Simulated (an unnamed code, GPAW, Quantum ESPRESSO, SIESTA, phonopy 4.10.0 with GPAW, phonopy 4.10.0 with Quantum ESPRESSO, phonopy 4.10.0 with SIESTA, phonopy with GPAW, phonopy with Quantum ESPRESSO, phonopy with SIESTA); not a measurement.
**RbVSe3 (Pm-3m): frozen phonons in the unit cell**

Aim: the zone-centre modes of RbVSe3 (Pm-3m) from the forces on displaced atoms, in more than one program.

Method: DFT LDA, scalar-relativistic, plane waves, PseudoDojo norm-conserving pseudopotentials (first level), in Quantum ESPRESSO 7.5.

This is a report of a sequence of runs, with most program output left out.

The structure was built from a prototype and need not be the compound's stable phase.

### 1. The structure

It takes space group Pm-3m (No. 221, cubic). The conventional cell has a = 4.939 Å, b = 4.939 Å, c = 4.939 Å, α = 90.00°, β = 90.00°, γ = 90.00°. Nearest to Rb lie 12 Se at 3.49 Å. Nearest to V lie 6 Se at 2.47 Å. Nearest to Se lie 2 V at 2.47 Å and 4 Rb at 3.49 Å. Farther neighbours and most contacts between anions are not listed.

### 2. A probe with smearing

A cheap run with smearing and empty bands tells whether the crystal has a gap, which sets the smearing width and the k meshes later on.

This step: DFT LDA, scalar-relativistic, plane waves, PAW; PAW set soft_1 (unnamed code).

Contents of input.yaml:

```yaml
crystal:
  lattice:
    - [4.9392, 0.0, 0.0]
    - [0.0, 4.9392, 0.0]
    - [0.0, 0.0, 4.9392]
  atoms:
    - { symbol: Rb, position: [0.0, 0.0, 0.0] }
    - { symbol: V, position: [0.5, 0.5, 0.5] }
    - { symbol: Se, position: [0.5, 0.5, 0.0] }
    - { symbol: Se, position: [0.5, 0.0, 0.5] }
    - { symbol: Se, position: [0.0, 0.5, 0.5] }
kpoints:
  mp_grid: { grid: [4, 4, 4] }
hamiltonian:
  xc: lda
  pseudopotentials: { kind: paw, paw: { folder: soft_1 }, xc_functional: pbe }
scf:
  occupations: { method: gaussian, width: 0.1 }
output:
  forces: true
  stress: true
  eigenvalues: true
```

The run is started by

```sh
$ dft run input.yaml --threads 4 --pin off --max-ram 9216MiB --backend cpu --events-out ev --progress --plain --runs-dir out
```

Run time: 2.9 s. Hardware: 4 threads of Arm Neoverse V1, shared host; peak memory 0.37 GiB; 7.9 s of CPU time.

Worked out from the results:

```yaml
pressure: -4.072 GPa
volume_per_atom: 24.10 Å³
gap_on_the_k_mesh: 0 eV
```

No gap opens on this mesh, so smearing is kept; the start stands at -4.1 GPa.

### 3. Relaxing the cell, Quantum ESPRESSO LDA

A level has its own equilibrium cell, which is sought here; levels that aren't relaxed below take the first one's cell. Plane waves with PseudoDojo NC potentials: the basis doesn't move with the atoms and converges with the cutoff.

This step: DFT LDA, scalar-relativistic, plane waves, PseudoDojo norm-conserving pseudopotentials (Quantum ESPRESSO 7.5).

Contents of relax.py:

```python
import os
import numpy as np
from ase.io import read, write
from ase.calculators.espresso import Espresso, EspressoProfile
from ase.constraints import FixSymmetry
from ase.optimize import BFGS
from ase.filters import FrechetCellFilter

def calculator(label):
    return Espresso(profile=EspressoProfile(command='mpirun -n 4 pw.x -nk 4', pseudo_dir=os.path.abspath('pseudo')), directory=label,
                    pseudopotentials={'Rb': 'Rb.upf', 'V': 'V.upf', 'Se': 'Se.upf'}, kpts=(8, 8, 8),
                    input_data=dict(ecutwfc=90.0, ecutrho=360.0, occupations='smearing', smearing='fd', degauss=0.00735, conv_thr=1e-10,
                                    mixing_beta=0.7, electron_maxstep=200, tprnfor=True, tstress=True, disk_io='none'))

atoms = read('POSCAR')
atoms.set_constraint(FixSymmetry(atoms, symprec=1e-3))
atoms.calc = calculator('relax')
opt = BFGS(FrechetCellFilter(atoms), trajectory='relax.traj')
if not opt.run(fmax=0.002, steps=80):
    raise RuntimeError('relaxation not converged')
print('cell', atoms.cell.cellpar().round(4), 'volume per atom', round(atoms.get_volume() / len(atoms), 4))
```

Contents of POSCAR:

```
Rb V  Se
 1.0000000000000000
     4.9391999999999996    0.0000000000000000    0.0000000000000000
     0.0000000000000000    4.9391999999999996    0.0000000000000000
     0.0000000000000000    0.0000000000000000    4.9391999999999996
 Rb  V   Se 
   1   1   3
Direct
  0.0000000000000000  0.0000000000000000  0.0000000000000000
  0.5000000000000000  0.5000000000000000  0.5000000000000000
  0.5000000000000000  0.5000000000000000  0.0000000000000000
  0.5000000000000000  0.0000000000000000  0.5000000000000000
  0.0000000000000000  0.5000000000000000  0.5000000000000000
```

The run is started by

```sh
$ python relax.py
```

Step by step:

| step | energy less that of the first step (eV) | volume (Å³) |
| --- | --- | --- |
| 1 | 0.0000 | 120.50 |
| 2 | -0.0139 | 119.90 |
| 3 | -0.0931 | 112.59 |
| 4 | -0.0936 | 113.17 |
| 5 | -0.0936 | 113.13 |

| conventional cell, symmetrised | before | after | change |
| --- | --- | --- | --- |
| a (Å) | 4.939 | 4.836 | -2.1 % |
| b (Å) | 4.939 | 4.836 | -2.1 % |
| c (Å) | 4.939 | 4.836 | -2.1 % |
| volume (Å³/atom) | 24.10 | 22.63 | -6.1 % |

Final coordinates:

```xyz
5
Lattice="4.8364 0.0000 0.0000 0.0000 4.8364 0.0000 0.0000 0.0000 4.8364" Properties=species:S:1:pos:R:3 pbc="T T T"
Rb    0.0000    0.0000    0.0000
V     2.4182    2.4182    2.4182
Se    2.4182    2.4182    0.0000
Se    2.4182    0.0000    2.4182
Se    0.0000    2.4182    2.4182
```

Worked out from the results:

```
volume per atom : 22.63 Å³
```

The cutoff is raised for this step, since the stress converges more slowly than the forces and a low one would shrink the cell.

### 4. Forces on displaced atoms, Quantum ESPRESSO LDA (own cell)

At the zone centre all cells move alike, so single atoms of the unit cell are moved, by 0.03 Å along the few directions that symmetry leaves unlike.

Contents of forces.py:

```python
import os
import numpy as np
from ase.io import read, write
from ase.calculators.espresso import Espresso, EspressoProfile
from glob import glob

def calculator(label):
    return Espresso(profile=EspressoProfile(command='mpirun -n 4 pw.x -nk 4', pseudo_dir=os.path.abspath('pseudo')), directory=label,
                    pseudopotentials={'Rb': 'Rb.upf', 'V': 'V.upf', 'Se': 'Se.upf'}, kpts=(8, 8, 8),
                    input_data=dict(ecutwfc=78.0, ecutrho=312.0, occupations='smearing', smearing='fd', degauss=0.00735, conv_thr=1e-10,
                                    mixing_beta=0.7, electron_maxstep=200, tprnfor=True, tstress=False, disk_io='none'))

forces = []
for name in sorted(glob('POSCAR-*')):
    atoms = read(name, format='vasp')
    atoms.calc = calculator(name.replace('POSCAR', 'disp'))
    forces.append(atoms.get_forces())
    print(name, 'energy', round(atoms.get_potential_energy(), 6), 'eV  largest force', round(float(abs(forces[-1]).max()), 5), 'eV/A', flush=True)
np.save('forces.npy', np.array(forces))
```

Contents of POSCAR:

```
Rb V  Se
 1.0000000000000000
     4.8364358999999988    0.0000000000000000    0.0000000000000000
     0.0000000000000000    4.8364358999999988    0.0000000000000000
     0.0000000000000000    0.0000000000000000    4.8364358999999988
 Rb  V   Se 
   1   1   3
Direct
  0.0000000000000000  0.0000000000000000  0.0000000000000000
  0.5000000000000000  0.5000000000000000  0.5000000000000000
  0.5000000000000000  0.5000000000000000  0.0000000000000000
  0.5000000000000000  0.0000000000000000  0.5000000000000000
  0.0000000000000000  0.5000000000000000  0.5000000000000000
```

Contents of displace.py:

```python
import phonopy
from phonopy.interface.calculator import read_crystal_structure, write_supercells_with_displacements

cell, info = read_crystal_structure('POSCAR', interface_mode='vasp')
ph = phonopy.Phonopy(cell, supercell_matrix=[1, 1, 1], primitive_matrix='P')
ph.generate_displacements(distance=0.03)
write_supercells_with_displacements('vasp', ph.supercell, ph.supercells_with_displacements)
ph.save('phonopy_disp.yaml')
print(len(ph.supercells_with_displacements), 'displaced supercells of', len(ph.supercell), 'atoms')
```

The run is started by

```sh
$ python displace.py
$ python forces.py
```

The largest force components lie between 0.070 and 0.20 eV/Å.

### 5. From forces to phonons, Quantum ESPRESSO LDA (own cell)

Forces over shifts give the constants, symmetry fills in the rest, and the drift of the forces is removed so that the acoustic modes vanish at Γ.

Contents of phonons.py:

```python
import numpy as np
import phonopy

ph = phonopy.load('phonopy_disp.yaml', produce_fc=False, is_nac=False)
f = np.load('forces.npy')
ph.forces = f - f.mean(axis=1, keepdims=True)
ph.produce_force_constants()
ph.symmetrize_force_constants()
ph.run_qpoints([[0, 0, 0]])
print('THz', np.round(ph.qpoints.frequencies[0], 3))
ph.set_irreps([0, 0, 0], degeneracy_tolerance=0.05)
ph.show_irreps()
```

The run is started by

```sh
$ python phonons.py
```

Numbers from this step:

| Property | Result |
| --- | --- |
| highest optical zone-centre mode (no LO-TO term) | 215.8 cm⁻¹ |
| lowest optical zone-centre mode | -80.65 cm⁻¹ |

No LO-TO term; unit eigenvectors of the mass-weighted matrix. The modes at Γ (shares of kinetic energy by element, %) (negative means imaginary):

| mode | frequency (cm⁻¹) | symmetry | Rb % | V % | Se % |
| --- | --- | --- | --- | --- | --- |
| 1 | -80.7 | T1u | 2 | 71 | 27 |
| 2 | -80.7 | T1u | 2 | 71 | 27 |
| 3 | -80.7 | T1u | 2 | 71 | 27 |
| 4 | 0.0 | T1u | 23 | 14 | 63 |
| 5 | 0.0 | T1u | 23 | 14 | 63 |
| 6 | 0.0 | T1u | 23 | 14 | 63 |
| 7 | 77.6 | T2u | 0 | 0 | 100 |
| 8 | 77.6 | T2u | 0 | 0 | 100 |
| 9 | 77.6 | T2u | 0 | 0 | 100 |
| 10 | 99.5 | T1u | 75 | 0 | 25 |
| 11 | 99.5 | T1u | 75 | 0 | 25 |
| 12 | 99.5 | T1u | 75 | 0 | 25 |
| 13 | 215.8 | T1u | 0 | 15 | 84 |
| 14 | 215.8 | T1u | 0 | 15 | 84 |
| 15 | 215.8 | T1u | 0 | 15 | 84 |

Displacements in mode 1 (-80.7 cm⁻¹), the largest set to 1:
```
Rb1  0.00 -0.13 -0.03
V2  -0.02  1.00  0.19
Se3  0.01 -0.33  0.03
Se4  0.01  0.16 -0.06
Se5  0.00 -0.33 -0.06
```

Displacements in mode 9 (77.6 cm⁻¹), the largest set to 1:
```
Rb1  0.00  0.00  0.00
V2   0.00  0.00  0.00
Se3 -0.18  1.00  0.00
Se4  0.18  0.00  0.40
Se5  0.00 -1.00 -0.40
```

The lowest optical mode at Γ is imaginary, 81i cm⁻¹.

### 6. Displaced cells, GPAW LDA

Plane waves don't move with the atoms and converge with the cutoff; the PAW setups add fixed atomic parts.

This step: DFT LDA, scalar-relativistic, plane waves, GPAW PAW setups (GPAW 26.7.0).

Contents of forces.py:

```python
import os
import numpy as np
from ase.io import read, write
from gpaw import GPAW, PW, FermiDirac
from glob import glob
from ase.parallel import parprint, world

def calculator(label):
    return GPAW(mode=PW(600), xc='LDA', kpts={'size': (8, 8, 8), 'gamma': True}, occupations=FermiDirac(0.1),
                convergence={'forces': 1e-4, 'density': 1e-7}, maxiter=200, txt=label + '.txt')

forces = []
for name in sorted(glob('POSCAR-*')):
    atoms = read(name, format='vasp')
    atoms.calc = calculator(name.replace('POSCAR', 'disp'))
    forces.append(atoms.get_forces())
    parprint(name, 'energy', round(atoms.get_potential_energy(), 6), 'eV  largest force', round(float(abs(forces[-1]).max()), 5), 'eV/A', flush=True)
if world.rank == 0:
    np.save('forces.npy', np.array(forces))
```

POSCAR is that of step 4.

displace.py is that of step 4.

The run is started by

```sh
$ python displace.py
$ mpirun -n 4 gpaw python forces.py
```

Numbers from this step:

| Property | Result |
| --- | --- |
| net force left over, by displaced cell | 0, 0, 1.00e-5 eV/Å |

The largest force components lie between 0.071 and 0.20 eV/Å.

### 7. From forces to phonons, GPAW LDA

phonons.py is that of step 5.

The run is started by

```sh
$ python phonons.py
```

Worked out from the results:

```yaml
highest_optical_zone_centre_mode_no_lo_to_term: 213.8 cm⁻¹
lowest_optical_zone_centre_mode: -84.27 cm⁻¹
```

No LO-TO term; unit eigenvectors of the mass-weighted matrix. The modes at Γ (shares of kinetic energy by element, %) (negative means imaginary):

| mode | frequency (cm⁻¹) | symmetry | Rb % | V % | Se % |
| --- | --- | --- | --- | --- | --- |
| 1 | -84.3 | T1u | 2 | 72 | 26 |
| 2 | -84.3 | T1u | 2 | 72 | 26 |
| 3 | -84.3 | T1u | 2 | 72 | 26 |
| 4 | 0.0 | T1u | 23 | 14 | 63 |
| 5 | 0.0 | T1u | 23 | 14 | 63 |
| 6 | 0.0 | T1u | 23 | 14 | 63 |
| 7 | 77.7 | T2u | 0 | 0 | 100 |
| 8 | 77.7 | T2u | 0 | 0 | 100 |
| 9 | 77.7 | T2u | 0 | 0 | 100 |
| 10 | 100.0 | T1u | 75 | 0 | 25 |
| 11 | 100.0 | T1u | 75 | 0 | 25 |
| 12 | 100.0 | T1u | 75 | 0 | 25 |
| 13 | 213.8 | T1u | 0 | 14 | 85 |
| 14 | 213.8 | T1u | 0 | 14 | 85 |
| 15 | 213.8 | T1u | 0 | 14 | 85 |

The highest optical mode goes from 215.8 cm⁻¹ in the first level to 213.8 cm⁻¹ in the same cell.

### 8. Side by side: Quantum ESPRESSO LDA PseudoDojo 78 (own cell) and GPAW LDA 600

Both runs label their modes, so like is set beside like.

Worked out from the results:

```yaml
root_mean_square_difference: 2.08 cm⁻¹
largest_difference: 3.62 cm⁻¹
```

Optical modes, paired by symmetry label. Frequencies side by side, by row:

| q (reciprocal lattice) | mode | Quantum ESPRESSO LDA PseudoDojo 78 (own cell) (cm⁻¹) | GPAW LDA 600 (cm⁻¹) |
| --- | --- | --- | --- |
| 0 0 0 | 1 | -80.65 | -84.27 |
| 0 0 0 | 2 | -80.65 | -84.27 |
| 0 0 0 | 3 | -80.65 | -84.27 |
| 0 0 0 | 7 | 77.59 | 77.74 |
| 0 0 0 | 8 | 77.59 | 77.74 |
| 0 0 0 | 9 | 77.59 | 77.74 |
| 0 0 0 | 10 | 99.55 | 99.98 |
| 0 0 0 | 11 | 99.55 | 99.98 |
| 0 0 0 | 12 | 99.55 | 99.98 |
| 0 0 0 | 13 | 215.8 | 213.8 |
| 0 0 0 | 14 | 215.8 | 213.8 |
| 0 0 0 | 15 | 215.8 | 213.8 |

The largest difference on the solved modes is 3.6 cm⁻¹, 1.7 % of the first level's highest frequency, on a mode that goes from 81i to 84i cm⁻¹.

### 9. Displaced cells, SIESTA LDA SZP

Strictly confined atomic orbitals (SZP) keep the basis small; forces then carry an error of the basis and a ripple from the real-space grid.

This step: DFT LDA, numerical atomic orbitals (SZP), PseudoDojo norm-conserving pseudopotentials converted to PSML (SIESTA 5.4.2).

Contents of forces.py:

```python
import os
import numpy as np
from ase.io import read, write
from ase.units import Rydberg
from ase.calculators.siesta import Siesta
from ase.calculators.siesta.parameters import Species
from glob import glob

def calculator(label):
    return Siesta(label='siesta', directory=label, command='mpirun -n 4 siesta < PREFIX.fdf > PREFIX.out', xc='PW92', basis_set='SZP',
                  energy_shift=0.002 * Rydberg, mesh_cutoff=800 * Rydberg, spin='non-polarized', pseudo_path=os.path.abspath('pseudo'), symlink_pseudos=True,
                  species=[Species(symbol=e, basis_set='SZP', pseudopotential=e + '.psml') for e in ['Rb', 'V', 'Se']],
                  fdf_arguments={'kgrid.MonkhorstPack': ['8 0 0 0.0', '0 8 0 0.0', '0 0 8 0.0'], 'SCF.DM.Tolerance': 1e-6, 'MaxSCFIterations': 200, 'SCF.MustConverge': True,
                                 'ElectronicTemperature': '0.1 eV', 'SCF.Mixer.Weight': 0.2, 'SCF.Mixer.History': 8, 'Diag.ParallelOverK': True,
                                 'Grid.CellSampling': ['0.5 0.5 0.0', '0.5 0.0 0.5', '0.0 0.5 0.5']})

forces = []
for name in sorted(glob('POSCAR-*')):
    atoms = read(name, format='vasp')
    atoms.calc = calculator(name.replace('POSCAR', 'disp'))
    forces.append(atoms.get_forces())
    print(name, 'energy', round(atoms.get_potential_energy(), 6), 'eV  largest force', round(float(abs(forces[-1]).max()), 5), 'eV/A', flush=True)
np.save('forces.npy', np.array(forces))
```

POSCAR is that of step 6.

displace.py is that of step 6.

The run is started by

```sh
$ python displace.py
$ python forces.py
```

Numbers from this step:

```
net force left over, by displaced cell : 7.00e-5, 1.00e-5, 3.00e-5 eV/Å
```

The largest force components lie between 0.096 and 0.29 eV/Å.

### 10. Force constants by phonopy, SIESTA LDA SZP

phonons.py is that of step 7.

The run is started by

```sh
$ python phonons.py
```

Numbers from this step:

| Property | Result |
| --- | --- |
| highest optical zone-centre mode (no LO-TO term) | 267.7 cm⁻¹ |
| lowest optical zone-centre mode | -46.72 cm⁻¹ |

No LO-TO term; unit eigenvectors of the mass-weighted matrix. Modes at Γ, with each element's share of the kinetic energy (negative means imaginary):

| mode | frequency (cm⁻¹) | symmetry | Rb % | V % | Se % |
| --- | --- | --- | --- | --- | --- |
| 1 | -46.7 | T1u | 6 | 63 | 32 |
| 2 | -46.7 | T1u | 6 | 63 | 32 |
| 3 | -46.7 | T1u | 6 | 63 | 32 |
| 4 | 0.0 | T1u | 23 | 14 | 63 |
| 5 | 0.0 | T1u | 23 | 14 | 63 |
| 6 | 0.0 | T1u | 23 | 14 | 63 |
| 7 | 92.2 | T2u | 0 | 0 | 100 |
| 8 | 92.2 | T2u | 0 | 0 | 100 |
| 9 | 92.2 | T2u | 0 | 0 | 100 |
| 10 | 119.2 | T1u | 71 | 0 | 29 |
| 11 | 119.2 | T1u | 71 | 0 | 29 |
| 12 | 119.2 | T1u | 71 | 0 | 29 |
| 13 | 267.7 | T1u | 0 | 24 | 76 |
| 14 | 267.7 | T1u | 0 | 24 | 76 |
| 15 | 267.7 | T1u | 0 | 24 | 76 |

Displacements in mode 3 (-46.7 cm⁻¹), the largest set to 1:
```
Rb1  0.00 -0.23  0.16
V2   0.00  1.00 -0.68
Se3  0.00 -0.34 -0.20
Se4  0.00  0.30  0.24
Se5  0.00 -0.34  0.24
```

Displacements in mode 8 (92.2 cm⁻¹), the largest set to 1:
```
Rb1  0.00  0.00  0.00
V2   0.00  0.00  0.00
Se3  0.03  1.00  0.00
Se4 -0.03  0.00  0.79
Se5  0.00 -1.00 -0.79
```

The highest optical mode goes from 216 cm⁻¹ in the first level to 268 cm⁻¹ in the same cell.

[end of part 1 of 2]

[Host names and launcher messages were left out of these logs when they were recorded.]

[Logs are printed without paths, hosts, clocks, repeated set-up lines and the standing remarks that a program may print on its own settings, such as how far it seeks lower states.]

[Hosts, paths, dates, database ids (printed as entryN), source tags and the programs' standing remarks are cut or masked in the printed files.]
